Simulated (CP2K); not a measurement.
Consider fluorocyclopropane at its PBE geometry (Å).

```xyz
9

F     1.4691   -0.3377   -1.2230
C     0.8215   -0.0910   -0.0097
C    -0.5343   -0.6917    0.1801
C    -0.3719    0.8103   -0.0428
H     1.5386   -0.0490    0.8103
H    -0.8045   -1.0592    1.1690
H    -0.9293   -1.2699   -0.6536
H    -0.6592    1.1940   -1.0202
H    -0.5300    1.4941    0.7899
```

Method: CP2K XAS_TDP, all-electron GAPW, PBEh(45%), aug-cc-pVDZ, TDA, GW2X-corrected core level, no relativity.

Q: Where do the F K-edge lines lie, and how strong are they?

Leading lines: F1 689.06 eV. The leading line of an atom is its first one with 35 % of the strongest within 2.5 eV of its lowest line over the strength cut. Core ionisation energies at this level: F1 691.71 eV.

The first six lines of each atom with a strength over 0.0015:

```
            atom  energy (eV)  states  strength, one atom  above the computed threshold
F1 (bonded to C)       689.06       1              0.0327                              
                       690.27       1              0.0024                              
                       690.85       1              0.0015                              
                       690.96       1              0.0022                              
                       692.16       1              0.0025                           yes
                       692.30       2              0.0043                           yes
```

Lines are vertical, at one geometry, with no vibrational structure. GW2X ionisation energies and lines can be off by 1 to 2 eV either way, and a good line position may hide errors that cancel. These values hold no scalar relativity, about 0.7 eV for F 1s. Rydberg lines, and the discretised continuum above threshold, depend on the basis and the box.

The run (CP2K, core-level spectrum, PBEh(45%), all-electron, C3H5F, 9 atoms, basis aug-cc-pVDZ) took 13 s on 2 threads of Arm Neoverse V1, shared host.

[Banner, clock and machine lines of the logs are left out without a mark of their own.]

[Logs are printed without paths, hosts, clocks, repeated set-up lines and the standing remarks that a program may print on its own settings, such as how far it seeks lower states.]

[Hosts, paths, dates, database ids (printed as entryN), source tags and the programs' standing remarks are cut or masked in the printed files.]
